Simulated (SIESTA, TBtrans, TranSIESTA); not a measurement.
**Transport through two Ca(100) faces with their outer planes 3.7 Å apart**

Aim: the current through two Ca(100) faces with their outer planes 3.7 Å apart as the bias grows, with the potential solved under bias. The current runs along the third cell vector; the first and last atoms are layers of the leads.

Method: PBE, numerical atomic orbitals (SZP), PseudoDojo norm-conserving files converted to PSML; Green functions with half-infinite leads, in the first sound run; inputs show where later runs differ, in SIESTA 5.4.2, TranSIESTA 5.4.2 and TBtrans 5.4.2.

Report form: the programs' logs are mostly left out.

### Step 1. Set-up

The cell holds 12 atoms: 12 Ca. Its edges and angles: a = 3.903 Å, b = 3.903 Å, c = 34.060 Å, α = 90.0°, β = 90.0°, γ = 90.0°. Regions: left electrode layer, 4 atoms (4 Ca); scattering region, 4 atoms (4 Ca); right electrode layer, 4 atoms (4 Ca). The structure's axis is c.

As a file:

```xyz
12
Lattice="3.9032 0.0000 0.0000 0.0000 3.9032 0.0000 0.0000 0.0000 34.0600" Properties=species:S:1:pos:R:3 pbc="T T T"
Ca    0.0000    0.0000    1.3800
Ca    1.9516    1.9516    4.1400
Ca    0.0000    0.0000    6.9000
Ca    1.9516    1.9516    9.6600
Ca    0.0000    0.0000   12.4200
Ca    1.9516    1.9516   15.1800
Ca    0.0000    0.0000   18.8800
Ca    1.9516    1.9516   21.6400
Ca    0.0000    0.0000   24.4000
Ca    1.9516    1.9516   27.1600
Ca    0.0000    0.0000   29.9200
Ca    1.9516    1.9516   32.6800
```

### Step 2. The electrode

The half-infinite leads enter through self-energies, which come from the Hamiltonian of one bulk principal layer. This run also gives the lead's Fermi level, to which the junction is matched.

ELEC.fdf

```
SystemLabel ELEC
NumberOfAtoms 4
NumberOfSpecies 1
%block ChemicalSpeciesLabel
  1 20 Ca
%endblock ChemicalSpeciesLabel
LatticeConstant 1.0 Ang
%block LatticeVectors
  3.903229 0.000000 0.000000
  0.000000 3.903229 0.000000
  0.000000 0.000000 11.040000
%endblock LatticeVectors
AtomicCoordinatesFormat Ang
%block AtomicCoordinatesAndAtomicSpecies
  0.000000 0.000000 1.380000 1
  1.951615 1.951615 4.140000 1
  0.000000 0.000000 6.900000 1
  1.951615 1.951615 9.660000 1
%endblock AtomicCoordinatesAndAtomicSpecies
XC.Functional GGA
XC.Authors PBE
PAO.BasisSize SZP
PAO.EnergyShift 0.01 Ry
PAO.SplitNorm 0.15
Mesh.Cutoff 300 Ry
ElectronicTemperature 300 K
Spin non-polarized
MaxSCFIterations 200
SCF.MustConverge true
SCF.DM.Tolerance 0.0001
SCF.H.Tolerance 0.001 eV
SCF.Mixer.Method Pulay
SCF.Mixer.Weight 0.05
SCF.Mixer.History 10
WriteMullikenPop 1
%block kgrid.MonkhorstPack
  8 0 0 0.0
  0 8 0 0.0
  0 0 10 0.0
%endblock kgrid.MonkhorstPack
Diag.ParallelOverK true
TS.HS.Save true
TS.DE.Save true
```

Command:

```
$ OMP_NUM_THREADS=1 mpirun -n 4 siesta ELEC.fdf > main.lead.out
```

Elapsed: 3.2 s, on 4 MPI ranks of Arm Neoverse V1, shared host; peak memory 0.73 GiB.

This step gave:

| Quantity | Value |
| --- | --- |
| free energy | -4208.1498 eV |
| Fermi energy | -3.044 eV |
| orbitals | 32 |
| largest coupling past the next principal layer | 0 eV |

SIESTA lists orbital radii in bohr. The longest on the lead's atoms, 8.41 bohr, is 4.45 Å, so two such orbitals overlap up to 8.90 Å; the nearest atoms of layers two apart are 14.07 Å apart. The projectors of the pseudopotentials let the Hamiltonian reach a little farther than the overlap.

The open system couples each principal layer to its neighbours alone. The stored Hamiltonian has no element past the next layer.

### Step 3. Self-consistent junction, 0 V

This step: PBE, numerical atomic orbitals (SZP), PseudoDojo norm-conserving files converted to PSML; open system by non-equilibrium Green functions (TranSIESTA 5.4.2).

Now the junction itself. A periodic cycle gives a start, then the density is found from Green functions with open boundaries, summed on a complex contour that starts below the deepest valence shell.

DEV.fdf

```
SystemLabel DEV
NumberOfAtoms 12
NumberOfSpecies 1
%block ChemicalSpeciesLabel
  1 20 Ca
%endblock ChemicalSpeciesLabel
LatticeConstant 1.0 Ang
%block LatticeVectors
  3.903229 0.000000 0.000000
  0.000000 3.903229 0.000000
  0.000000 0.000000 34.060000
%endblock LatticeVectors
AtomicCoordinatesFormat Ang
%block AtomicCoordinatesAndAtomicSpecies
  0.000000 0.000000 1.380000 1
  1.951615 1.951615 4.140000 1
  0.000000 0.000000 6.900000 1
  1.951615 1.951615 9.660000 1
  0.000000 0.000000 12.420000 1
  1.951615 1.951615 15.180000 1
  0.000000 0.000000 18.880000 1
  1.951615 1.951615 21.640000 1
  0.000000 0.000000 24.400000 1
  1.951615 1.951615 27.160000 1
  0.000000 0.000000 29.920000 1
  1.951615 1.951615 32.680000 1
%endblock AtomicCoordinatesAndAtomicSpecies
XC.Functional GGA
XC.Authors PBE
PAO.BasisSize SZP
PAO.EnergyShift 0.01 Ry
PAO.SplitNorm 0.15
Mesh.Cutoff 300 Ry
ElectronicTemperature 300 K
Spin non-polarized
MaxSCFIterations 200
SCF.MustConverge true
SCF.DM.Tolerance 0.002
SCF.H.Tolerance 0.03 eV
TS.SCF.DM.Tolerance 0.0001
TS.SCF.H.Tolerance 2.205e-04 Ry
SCF.Mixer.Method Pulay
SCF.Mixer.Weight 0.05
SCF.Mixer.History 10
WriteMullikenPop 1
%block kgrid.MonkhorstPack
  8 0 0 0.0
  0 8 0 0.0
  0 0 2 0.0
%endblock kgrid.MonkhorstPack
%block TS.Elecs
  Left
  Right
%endblock TS.Elecs
%block TS.Elec.Left
  HS ELEC.TSHS
  DM-init bulk
  chemical-potential Left
  semi-inf-direction -A3
  electrode-position 1
  bulk true
  Eta 0.0001 eV
  Out-of-core true
  tbt.Out-of-core false
%endblock TS.Elec.Left
%block TS.Elec.Right
  HS ELEC.TSHS
  DM-init bulk
  chemical-potential Right
  semi-inf-direction +A3
  electrode-position end -1
  bulk true
  Eta 0.0001 eV
  Out-of-core true
  tbt.Out-of-core false
%endblock TS.Elec.Right
%block TS.ChemPots
  Left
  Right
%endblock TS.ChemPots
%block TS.ChemPot.Left
  mu V/2
  contour.eq
    begin
      C-Left
      T-Left
    end
%endblock TS.ChemPot.Left
%block TS.Contour.C-Left
  part circle
  from -70.0 eV + V/2 to -10 kT + V/2
  points 40
  method g-legendre
%endblock TS.Contour.C-Left
%block TS.Contour.T-Left
  part tail
  from prev to inf
  points 10
  method g-fermi
%endblock TS.Contour.T-Left
%block TS.ChemPot.Right
  mu -V/2
  contour.eq
    begin
      C-Right
      T-Right
    end
%endblock TS.ChemPot.Right
%block TS.Contour.C-Right
  part circle
  from -70.0 eV - V/2 to -10 kT - V/2
  points 40
  method g-legendre
%endblock TS.Contour.C-Right
%block TS.Contour.T-Right
  part tail
  from prev to inf
  points 10
  method g-fermi
%endblock TS.Contour.T-Right
TS.Elecs.Neglect.Principal true
TS.Contours.Eq.Pole 2.5 eV
%block TS.Contours.nEq
  neq
%endblock TS.Contours.nEq
%block TS.Contour.nEq.neq
  part line
  from -|V|/2 - 5 kT to |V|/2 + 5 kT
  delta 0.02 eV
  method mid-rule
%endblock TS.Contour.nEq.neq
Diag.ParallelOverK true
SaveElectrostaticPotential true
DM.UseSaveDM true
SolutionMethod transiesta
TS.Voltage 0 eV
TS.SCF.dQ.Converge false
TS.Contours.nEq.Eta 0.005 eV
```

Command:

```
$ OMP_NUM_THREADS=1 mpirun -n 4 siesta DEV.fdf > main.scf0.out
```

It took 21 s on 4 MPI ranks; peak memory 0.89 GiB.

Numbers from this step:

* orbitals: 96
* excess charge of the open region: 2.54e-4 e

The open region is not held to a fixed charge; it ends 2.5e-4 electron over neutrality, which is small.

### Step 4. Transmission at zero bias

This step: PBE, numerical atomic orbitals (SZP), PseudoDojo norm-conserving files converted to PSML; open system by non-equilibrium Green functions (TBtrans 5.4.2).

T(E) comes from the Green function of the saved Hamiltonian with both leads attached, energy by energy.

TBT.fdf

```
TS.Voltage 0 eV
%block TBT.k
  14 0 0 0.0
  0 14 0 0.0
  0 0 1 0.0
%endblock TBT.k
%block TBT.Contour.line
  from -1.02 eV to 1.02 eV
  delta 0.04 eV
  method mid-rule
%endblock TBT.Contour.line
TBT.T.Bulk true
TBT.DOS.Gf true
TBT.T.Eig 0
TBT.Elecs.Eta 0.0001 eV
%include DEV.fdf
```

Command:

```
$ OMP_NUM_THREADS=1 mpirun -n 4 tbtrans TBT.fdf > main.tbt0.out
```

Wall time 8 s (4 MPI ranks); peak memory 0.17 GiB.

This step gave:

- transmission at the Fermi level: 1.010
- open channels of the lead: 1.290
- conductance: 1.003 G₀
- conductance per area: 5.10e14 S/m²

One spin. Transmission against energy, zero at the Fermi level:

energy (eV), transmission and a bar from the least value:
```
   -1.000       0.84 ###
   -0.920       0.83 ###
   -0.880       0.83 ##
   -0.800       0.80 
   -0.760       0.83 ###
   -0.720       0.80 
   -0.640       0.88 #######
   -0.600       0.89 ########
   -0.560       0.89 ########
   -0.520       0.89 ########
   -0.440       0.87 ######
   -0.360       0.85 ####
   -0.320       0.85 #####
   -0.240       0.94 ############
   -0.160       0.97 ##############
   -0.120       0.93 ############
   -0.040       1.00 #################
    0.000       1.01 ##################
    0.040       1.01 ##################
    0.120       0.99 ################
    0.160       0.98 ###############
    0.240       0.94 ############
    0.320       0.90 ########
    0.360       0.89 ########
    0.440       0.90 ########
    0.520       0.98 ###############
    0.600       0.99 ################
    0.640       1.00 #################
    0.720       1.00 #################
    0.800       1.01 ##################
    0.880       1.11 ##########################
    0.920       1.14 #############################
    1.000       1.15 ##############################
```

At the mean Fermi level; k in fractions of b1, b2. Transmission by k, the first 40 of 100 rows:

```tsv
k1	k2	weight	t
-0.4286	0	0.0102	1.683
-0.3571	0	0.0102	1.499
-0.2857	0	0.0102	0.9748
-0.2143	0	0.0102	0.9485
-0.1429	0	0.0102	0.8537
-0.07143	0	0.0102	0.6928
0	0	0.005102	0.5932
0.5	0	0.005102	1.696
-0.4286	0.07143	0.0102	1.66
-0.3571	0.07143	0.0102	1.468
-0.2857	0.07143	0.0102	0.9849
-0.2143	0.07143	0.0102	0.9619
-0.1429	0.07143	0.0102	0.8886
-0.07143	0.07143	0.0102	0.7667
0	0.07143	0.0102	0.6928
0.07143	0.07143	0.0102	0.7667
0.1429	0.07143	0.0102	0.8886
0.2143	0.07143	0.0102	0.9619
0.2857	0.07143	0.0102	0.9849
0.3571	0.07143	0.0102	1.468
0.4286	0.07143	0.0102	1.66
0.5	0.07143	0.0102	1.684
-0.4286	0.1429	0.0102	1.597
-0.3571	0.1429	0.0102	1.311
-0.2857	0.1429	0.0102	0.9968
-0.2143	0.1429	0.0102	0.9842
-0.1429	0.1429	0.0102	0.9479
-0.07143	0.1429	0.0102	0.8886
0	0.1429	0.0102	0.8537
0.07143	0.1429	0.0102	0.8886
0.1429	0.1429	0.0102	0.9479
0.2143	0.1429	0.0102	0.9842
0.2857	0.1429	0.0102	0.9968
0.3571	0.1429	0.0102	1.311
0.4286	0.1429	0.0102	1.597
0.5	0.1429	0.0102	1.634
-0.4286	0.2143	0.0102	1.48
-0.3571	0.2143	0.0102	2.12e-7
-0.2857	0.2143	0.0102	0.9998
-0.2143	0.2143	0.0102	0.9972
```

Mulliken DOS an atom, one spin over height of the atomic layer and energy from the Fermi level.

Ten even steps from '_' (0.195 states/eV) to '@' (0.373 states/eV), each cell a mean:
```
##@@@@##
##@@@@##
**@@@@**
**%%%%**
##@@@@##
%%%%%%%%
::++++::
::++++::
==****==
==####==
==####==
++%%%%++
==****==
==####==
__----__
::++++::
--****--
--****--
::++++::
::++++::
::++++::
::++++::
```
Columns: height of the atomic layer (Å) from 12.4 to 21.6 (not evenly spaced); rows upwards: energy from the Fermi level (eV) from -1 to 1.

One spin. The open channels of the lead by energy, zero at the Fermi level:

```tsv
energy (eV)	open channels of the lead
-1.000	1.15
-0.920	1.13
-0.880	1.11
-0.800	1.07
-0.720	1.02
-0.640	1.17
-0.600	1.21
-0.520	1.17
-0.440	1.13
-0.360	1.05
-0.320	1.05
-0.240	1.21
-0.160	1.29
-0.120	1.21
-0.040	1.33
0.000	1.29
0.040	1.29
0.120	1.33
0.160	1.29
0.240	1.23
0.320	1.15
0.360	1.15
0.440	1.25
0.520	1.38
0.600	1.38
0.640	1.38
0.720	1.32
0.800	1.40
0.880	1.46
0.920	1.50
1.000	1.50
```

One spin; device region. Density of states, device against energy, zero at the Fermi level; read off at these points:

```tsv
energy (eV)	density of states, device (states/eV)
-1.000	1.08
-0.920	1.09
-0.880	1.11
-0.800	1.01
-0.720	0.957
-0.640	1.06
-0.600	1.15
-0.520	1.22
-0.440	1.03
-0.360	0.894
-0.320	0.881
-0.240	1.27
-0.160	1.22
-0.120	1.10
-0.040	1.28
0.000	1.32
0.040	1.18
0.120	1.17
0.160	1.23
0.240	1.24
0.320	1.05
0.360	1.02
0.440	1.12
0.520	1.58
0.600	1.37
0.640	1.35
0.720	1.27
0.760	1.42
0.800	1.29
0.880	1.41
0.920	1.43
1.000	1.40
```

The conductance is 1.00 G0. By hand: With G0 = 2e²/h = 77.48 µS, G = 1.00 × 77.48 µS = 77.7 µS, a resistance of 12.9 kΩ a cell. Per area that is a resistance of 0.00196 Ω µm², or 0.446 fΩ m² once the contact resistance of the lead's 1.299 channels (thermal mean) is taken off.

### Step 5. The open system under bias, bias -0.3 V

This step: PBE, numerical atomic orbitals (SZP), PseudoDojo norm-conserving files converted to PSML; open system by non-equilibrium Green functions (TranSIESTA 5.4.2).

The lower lead's level is set to -0.15 eV and the upper one's to +0.15 eV. The run starts from the density of the voltage before, since a large jump in bias often fails to converge.

Edit DEV.fdf of step 3 so:

```diff
@@ -35,3 +35,3 @@
 Spin non-polarized
-MaxSCFIterations 200
+MaxSCFIterations 120
 SCF.MustConverge true
@@ -40,6 +40,6 @@
 TS.SCF.DM.Tolerance 0.0001
-TS.SCF.H.Tolerance 2.205e-04 Ry
+TS.SCF.H.Tolerance 3.675e-04 Ry
 SCF.Mixer.Method Pulay
 SCF.Mixer.Weight 0.05
-SCF.Mixer.History 10
+SCF.Mixer.History 4
 WriteMullikenPop 1
@@ -135,3 +135,3 @@
 SolutionMethod transiesta
-TS.Voltage 0 eV
+TS.Voltage -0.3 eV
 TS.SCF.dQ.Converge false
```

Command:

```
$ OMP_NUM_THREADS=1 mpirun -n 4 siesta DEV.fdf > main.scf-0.3.out
```

Wall time 20 s (4 MPI ranks); peak memory 0.88 GiB.

This step gave:

| Quantity | Value |
| --- | --- |
| excess charge of the open region | 8.60e-4 e |

Electrostatic, planar mean. Potential energy less that at 0 V, bias -0.3 V against z:

z (Å), potential energy less that at 0 V, bias -0.3 V (eV) and a bar from the least value:
```
        0     -0.150 #
        1     -0.152 #
        2     -0.153 
        3     -0.155 
        4     -0.156 
        5     -0.157 
        6     -0.158 
        7     -0.158 
        8     -0.159 
        9     -0.158 
       10     -0.150 #
       11     -0.127 ###
       12     -0.089 ######
       13     -0.034 ###########
       14     -0.006 ##############
       15     -0.015 #############
       16     -0.012 #############
       17      0.016 ################
       18      0.046 ##################
       19      0.062 ####################
       20      0.054 ###################
       21      0.050 ###################
       22      0.075 #####################
       23      0.114 #########################
       24      0.156 ############################
       25      0.175 ##############################
       26      0.173 ##############################
       27      0.170 ##############################
       28      0.167 #############################
       29      0.163 #############################
       30      0.160 #############################
       31      0.158 ############################
       32      0.155 ############################
       33      0.153 ############################
```

The open region is not held to a fixed charge; it ends 8.6e-4 electron over neutrality, which is small. Over a third of the bias falls in the electrode layers or within 2 Å of them; a longer scattering region was not tried.

### Step 6. Transmission and current under bias, bias -0.3 V

This step: PBE, numerical atomic orbitals (SZP), PseudoDojo norm-conserving files converted to PSML; open system by non-equilibrium Green functions (TBtrans 5.4.2).

The transmission is formed anew from the Hamiltonian under bias, and the current is its integral weighted by the difference of the leads' Fermi functions.

Edit TBT.fdf of step 4 so:

```diff
@@ -1,2 +1,2 @@
-TS.Voltage 0 eV
+TS.Voltage -0.3 eV
 %block TBT.k
```

Command:

```
$ OMP_NUM_THREADS=1 mpirun -n 4 tbtrans TBT.fdf > main.tbt-0.3.out
```

Elapsed: 8 s, on 4 MPI ranks; peak memory 0.18 GiB.

Numbers from this step:

```yaml
transmission_at_the_fermi_level: 0.8414
current: -1.91e-5 A, both spins
```

One spin; bias -0.3 V. The transmission by energy, zero at the mean Fermi level:

```tsv
energy (eV)	transmission
-1.000	0.743
-0.920	0.760
-0.840	0.808
-0.800	0.784
-0.720	0.758
-0.600	0.720
-0.520	0.729
-0.440	0.758
-0.320	0.778
-0.240	0.774
-0.160	0.767
-0.080	0.901
-0.040	0.898
0.000	0.841
0.040	0.759
0.120	0.808
0.160	0.767
0.240	0.756
0.320	0.771
0.360	0.816
0.440	0.779
0.520	0.782
0.600	0.833
0.720	0.953
0.800	0.977
0.840	0.977
0.920	0.925
1.000	1.00
```

The current is -19.1 μA for both spins, so I/V is 0.821 G0. TBtrans prints one spin, half of that. By hand: Landauer's sum over the window from -0.15 to 0.15 eV: T at five even points is 0.775, 0.901, 0.841, 0.791, 0.777, Simpson's rule gives a mean of 0.834, and I ≈ 77.48 µS × 0.834 × -0.3 V = -19.4 μA, with sharp Fermi edges.

### Step 7. Self-consistent junction under bias, bias -0.6 V

This step: PBE, numerical atomic orbitals (SZP), PseudoDojo norm-conserving files converted to PSML; open system by non-equilibrium Green functions (TranSIESTA 5.4.2).

The bias moves on to -0.6 V from the last converged density.

Edit DEV.fdf of step 5 so:

```diff
@@ -135,3 +135,3 @@
 SolutionMethod transiesta
-TS.Voltage -0.3 eV
+TS.Voltage -0.6 eV
 TS.SCF.dQ.Converge false
```

Command:

```
$ OMP_NUM_THREADS=1 mpirun -n 4 siesta DEV.fdf > main.scf-0.6.out
```

The job ended after 26 s (4 MPI ranks; peak memory 0.88 GiB).

Electrostatic, planar mean. Potential energy less that at 0 V, bias -0.6 V against z:

z (Å), potential energy less that at 0 V, bias -0.6 V (eV) and a bar from the least value:
```
        0     -0.300 #
        1     -0.305 #
        2     -0.309 #
        3     -0.313 #
        4     -0.317 #
        5     -0.321 #
        6     -0.325 
        7     -0.329 
        8     -0.332 
        9     -0.333 
       10     -0.313 #
       11     -0.265 ###
       12     -0.204 ######
       13     -0.121 #########
       14     -0.088 ###########
       15     -0.101 ##########
       16     -0.069 ############
       17     -0.004 ###############
       18      0.039 ################
       19      0.054 #################
       20      0.023 ################
       21      0.010 ###############
       22      0.086 ###################
       23      0.208 ########################
       24      0.308 ############################
       25      0.346 ##############################
       26      0.344 ##############################
       27      0.338 ##############################
       28      0.333 #############################
       29      0.327 #############################
       30      0.322 #############################
       31      0.317 #############################
       32      0.312 ############################
       33      0.307 ############################
```

The open region is not held to a fixed charge; it ends 7.2e-4 electron over neutrality, which is small. Over a third of the bias falls in the electrode layers or within 2 Å of them; a longer scattering region was not tried.

### Step 8. Transmission and current under bias, bias -0.6 V

This step: PBE, numerical atomic orbitals (SZP), PseudoDojo norm-conserving files converted to PSML; open system by non-equilibrium Green functions (TBtrans 5.4.2).

Edit TBT.fdf of step 6 so:

```diff
@@ -1,2 +1,2 @@
-TS.Voltage -0.3 eV
+TS.Voltage -0.6 eV
 %block TBT.k
```

Command:

```
$ OMP_NUM_THREADS=1 mpirun -n 4 tbtrans TBT.fdf > main.tbt-0.6.out
```

The job ended after 8.1 s (4 MPI ranks; peak memory 0.19 GiB).

One spin; bias -0.6 V. Table of transmission by energy, zero at the mean Fermi level:

```tsv
energy (eV)	transmission
-1.000	0.781
-0.920	0.796
-0.880	0.799
-0.800	0.772
-0.720	0.782
-0.600	0.714
-0.520	0.750
-0.440	0.706
-0.320	0.832
-0.240	0.810
-0.160	0.750
-0.040	0.637
0.000	0.630
0.040	0.607
0.160	0.648
0.240	0.738
0.320	0.759
0.440	0.768
0.520	0.797
0.600	0.853
0.680	0.891
0.720	0.875
0.800	0.804
0.880	0.903
0.920	0.876
1.000	0.887
```

The current is -32.7 μA for both spins, so I/V is 0.702 G0. TBtrans prints one spin, half of that. By hand: Landauer's sum over the window from -0.3 to 0.3 eV: T at five even points is 0.830, 0.738, 0.630, 0.656, 0.749, Simpson's rule gives a mean of 0.701, and I ≈ 77.48 µS × 0.701 × -0.6 V = -32.6 μA, with sharp Fermi edges.

[end of part 1 of 2]

[Logs are printed without paths, hosts, clocks, repeated set-up lines and the standing remarks that a program may print on its own settings, such as how far it seeks lower states.]

[Hosts, paths, dates, database ids (printed as entryN), source tags and the programs' standing remarks are cut or masked in the printed files.]
